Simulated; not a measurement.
## 1 ML Co on Ir(001), 2 substrate layers: which magnetic order is lowest

Aim: find out whether 1 ML Co on Ir(001), 2 substrate layers carries moments, and which collinear order costs least.

Main program and level: unnamed code; PBE; plane-wave spin-polarised DFT, collinear, PAW, relaxation of atoms; PAW set soft_1.

Most raw output is cut from this account.

### Step 1. The structure

The cell holds 3 atoms: 2 Ir and 1 Co. Its edges and angles: a = 2.709 Å, b = 2.709 Å, c = 17.680 Å, α = 90.0°, β = 90.0°, γ = 90.0°. pseudomorphic film on a typed substrate lattice, hard-sphere layer spacings, unrelaxed, 14 A of vacuum. Vacuum lies along c.

### Step 2. A first, coarse relaxation

The atoms that the input leaves free are moved downhill until their forces fall under the threshold; the cell stays fixed.

Input file input.yaml:

```yaml
crystal:
  lattice:
    - [2.709068, 0.0, 0.0]
    - [0.0, 2.709068, 0.0]
    - [0.0, 0.0, 17.680274]
  atoms:
    - { symbol: Ir, position: [0.0, 0.0, 0.395921] }
    - { symbol: Ir, position: [0.5, 0.5, 0.504268] }
    - { symbol: Co, position: [0.0, 0.0, 0.604079], spin: 2.0 }
magnetization:
  spin_polarized: true
kpoints:
  mp_grid: { grid: [12, 12, 1] }
hamiltonian:
  xc: pbe
  pseudopotentials: { kind: paw, paw: { folder: soft_1 } }
scf:
  occupations: { method: fermi_dirac, width: 0.15 }
  lower_state_search: "off"
relax:
  adjacent_minimum: "off"
  f_tol: 0.05
  max_steps: 40
```

On the command line:

```
$ dft run input.yaml --threads 4 --pin off --max-ram 8192MiB --backend cpu --events-out ev --progress --plain --runs-dir out
```

It took 27 s on 4 threads of Arm Neoverse V1, shared host; peak memory 0.51 GiB.

The steps of the relaxation:

| step | energy less that of the first step (eV) | largest force component (eV/Å) |
| --- | --- | --- |
| 1 | 0.0000 | 0.5620 |
| 2 | -0.0037 | 0.8863 |
| 3 | -0.0332 | 0.2376 |
| 4 | -0.0355 | 0.0416 |
| 5 | -0.0355 | 0.0417 |

The run keeps the 8 symmetry operations that it works with, so distortions that break them were not tested.

The atoms that moved most (Å):

| atom | dx | dy | dz | length |
| --- | --- | --- | --- | --- |
| Co3 | 0.000 | 0.000 | -0.067 | 0.067 |
| Ir1 | 0.000 | 0.000 | 0.051 | 0.051 |
| Ir2 | 0.000 | 0.000 | 0.016 | 0.016 |

The relaxed structure:

```xyz
3
Lattice="2.7091 0.0000 0.0000 0.0000 2.7091 0.0000 0.0000 0.0000 17.6803" Properties=species:S:1:pos:R:3
Ir    0.0000    0.0000    7.0514
Ir    1.3545    1.3545    8.9316
Co    0.0000    0.0000   10.6129
```

The relaxation ends 12 meV an atom lower, with a largest force component of 0.042 eV/Å.

### Step 3. Relaxing the structure

Starting from the last geometry, the atoms are relaxed further.

input.yaml, the sections that differ from step 2:

```yaml
crystal:
  lattice:
    - [2.709068, 0.0, 0.0]
    - [0.0, 2.709068, 0.0]
    - [0.0, 0.0, 17.680274]
  atoms:
    - { symbol: Ir, position: [0.0, 0.0, 0.39882707] }
    - { symbol: Ir, position: [0.5, 0.5, 0.50517506] }
    - { symbol: Co, position: [0.0, 0.0, 0.60026587], spin: 2.0 }
kpoints:
  mp_grid: { grid: [16, 16, 1] }
relax:
  adjacent_minimum: "off"
  f_tol: 0.01
  max_steps: 60
# magnetization, hamiltonian, scf: as in step 2
```

Wall time 38 s (4 threads); peak memory 0.59 GiB; 2.5 min of CPU time.

No atom moved by 0.005 Å in the relaxation.

### Step 4. Run 1 (ferro +)

The density is converged from the given moments; the state reached depends on that start.

All moments start parallel, the simplest order.

input.yaml, the sections that differ from step 3:

```yaml
crystal:
  lattice:
    - [2.709068, 0.0, 0.0]
    - [0.0, 2.709068, 0.0]
    - [0.0, 0.0, 17.680274]
  atoms:
    - { symbol: Ir, position: [0.0, 0.0, 0.39882957] }
    - { symbol: Ir, position: [0.5, 0.5, 0.50538256] }
    - { symbol: Co, position: [0.0, 0.0, 0.60005587], spin: 2.0 }
checkpoint:
  write: ground.run
  compress: false
  write_wavefunctions: false
  write_every: 100000
# magnetization, kpoints, hamiltonian, scf: as in step 3
# relax: removed
```

Wall time 20 s (4 threads); peak memory 0.55 GiB; 77 s of CPU time.

Site moment by atom:

| atom | site moment (μB) |
| --- | --- |
| Ir1 | -0.16 |
| Ir2 | 0.23 |
| Co3 | 1.74 |

The run ends ferromagnetic, with moments up to 1.74 μB.

### Step 5. Start 2: antiferro q=(1/2,1/2,0) +−

Wavevectors q are in fractions of the reciprocal vectors of the first cell as typed.

Now an order with opposed moments, at the same cutoff and smearing.

This order needs a doubled cell of 6 atoms.

input.yaml, the sections that differ from step 4:

```yaml
crystal:
  lattice:
    - [5.418136, 0.0, 0.0]
    - [2.709068, 2.709068, 0.0]
    - [0.0, 0.0, 17.680274]
  atoms:
    - { symbol: Ir, position: [0.0, 0.0, 0.39882957] }
    - { symbol: Ir, position: [0.5, 0.0, 0.39882957] }
    - { symbol: Ir, position: [0.0, 0.5, 0.50538256] }
    - { symbol: Ir, position: [0.5, 0.5, 0.50538256] }
    - { symbol: Co, position: [0.0, 0.0, 0.60005587], spin: 2.0 }
    - { symbol: Co, position: [0.5, 0.0, 0.60005587], spin: -2.0 }
kpoints:
  mp_grid: { grid: [8, 16, 1] }
output:
  write_density: true
  write_potential: true
  elf: true
  volumetric_format: npy
# magnetization, hamiltonian, scf, checkpoint: as in step 4
```

Elapsed: 36 s, on 4 threads; peak memory 1.2 GiB; 2.4 min of CPU time.

Site moment by atom:

| atom | site moment (μB) |
| --- | --- |
| Ir1 | -0.07 |
| Ir2 | 0.07 |
| Ir3 | 0.00 |
| Ir4 | 0.00 |
| Co5 | 1.48 |
| Co6 | -1.48 |

The run ends antiferromagnetic, with moments up to 1.48 μB, 20.0 meV an atom above the first run in free energy.

### Step 6. Order 3, typed as antiferro q=(0,1/2,0) +−

A self-consistent run from these starting moments shows which magnetic state they lead to.

This order needs a doubled cell of 6 atoms.

This run holds the same structure in another cell (a 5.418 → 2.709 Å, b 3.831 → 5.418 Å, γ 45.0 → 90.0°).

input.yaml, the sections that differ from step 5:

```yaml
crystal:
  lattice:
    - [2.709068, 0.0, 0.0]
    - [0.0, 5.418136, 0.0]
    - [0.0, 0.0, 17.680274]
  atoms:
    - { symbol: Ir, position: [0.0, 0.0, 0.39882957] }
    - { symbol: Ir, position: [0.0, 0.5, 0.39882957] }
    - { symbol: Ir, position: [0.5, 0.25, 0.50538256] }
    - { symbol: Ir, position: [0.5, 0.75, 0.50538256] }
    - { symbol: Co, position: [0.0, 0.0, 0.60005587], spin: 2.0 }
    - { symbol: Co, position: [0.0, 0.5, 0.60005587], spin: -2.0 }
kpoints:
  mp_grid: { grid: [16, 8, 1] }
# magnetization, hamiltonian, scf, checkpoint: as in step 5
# output: removed
```

It took 28 s on 4 threads; peak memory 1.2 GiB.

Site moment by atom:

| atom | site moment (μB) |
| --- | --- |
| Ir1 | 0.09 |
| Ir2 | -0.09 |
| Ir3 | 0.00 |
| Ir4 | 0.00 |
| Co5 | 1.57 |
| Co6 | -1.57 |

The run ends antiferromagnetic, with moments up to 1.57 μB, 10.3 meV an atom above the first run in free energy.

### Step 7. The states side by side

Lowest of the starts tried; no proof of the ground state. Ranking, by row:

| typed order | final state | order kept | energy over the lowest (meV an atom) | energy (meV a magnetic atom) | largest moment (μB) | net moment (μB a cell) | atoms |
| --- | --- | --- | --- | --- | --- | --- | --- |
| ferro + | ferromagnetic | yes | 0 | 0 | 1.736 | 1.826 | 3 |
| antiferro q=(0,1/2,0) +- | antiferromagnetic | yes | 10.32 | 30.97 | 1.567 | 0 | 6 |
| antiferro q=(1/2,1/2,0) +- | antiferromagnetic | yes | 20.01 | 60.03 | 1.482 | 0 | 6 |

### Step 8. Check by the couplings

Couplings from a run on the lowest state (constrained moments), for some of the shells:

| pair | distance (Å) | mean J (meV) | range within the shell (meV) |
| --- | --- | --- | --- |
| Co–Co | 2.71 | 9.16 | 0 |
| Co–Co | 3.83 | -1.60 | 0 |
| Co–Co | 5.42 | -0.346 | 0 |
| Co–Co | 6.06 | 0.230 | 0 |
| Co–Co | 7.66 | 0.0676 | 0 |

With E = −Σ J e·e over ordered pairs, summed pair by pair out to 8.13 Å, the orders cost (meV a magnetic atom):

| typed order | self-consistent | from the couplings |
| --- | --- | --- |
| ferro + | 0.0 | 0.0 |
| antiferro q=(0,1/2,0) +- | 31.0 | 27.3 |
| antiferro q=(1/2,1/2,0) +- | 60.0 | 80.2 |

### Step 9. Outcome

- lowest state found: ferromagnetic (typed ferro +)
- largest site moment in that state: 1.74 μB
- net moment a cell in that state: 1.83 μB
- next state: antiferromagnetic, 31.0 meV a magnetic atom higher

In words: Of the runs that finished, the ferromagnetic state from the start «ferro +» lies lowest, with moments up to 1.74 μB, 31 meV a magnetic atom below the next, an antiferromagnetic state. The couplings rank the orders as the self-consistent runs do; the largest miss is 20.2 meV, on an order at 60.0 meV. These are free energies at a smearing of 0.15 eV.

What this leaves open: Only free energies at a smearing of 0.15 eV are compared; with states at the Fermi level the differences shift at zero width. Only the starts of this study were tried; further patterns, canted and longer-period orders are not in the ranking. The program's own search for lower states was off in the run that this rests on.

[Logs and program files are shortened in this print: banners, set-up blocks, solver, clock and traceback lines can be left out without a mark of their own.]

[Logs are printed without paths, hosts, clocks, repeated set-up lines and the standing remarks that a program may print on its own settings, such as how far it seeks lower states.]

[Hosts, paths, dates, database ids (printed as entryN), source tags and the programs' standing remarks are cut or masked in the printed files.]

[Where a cell is said to come from a database of computed structures, the database is the Materials Project.]
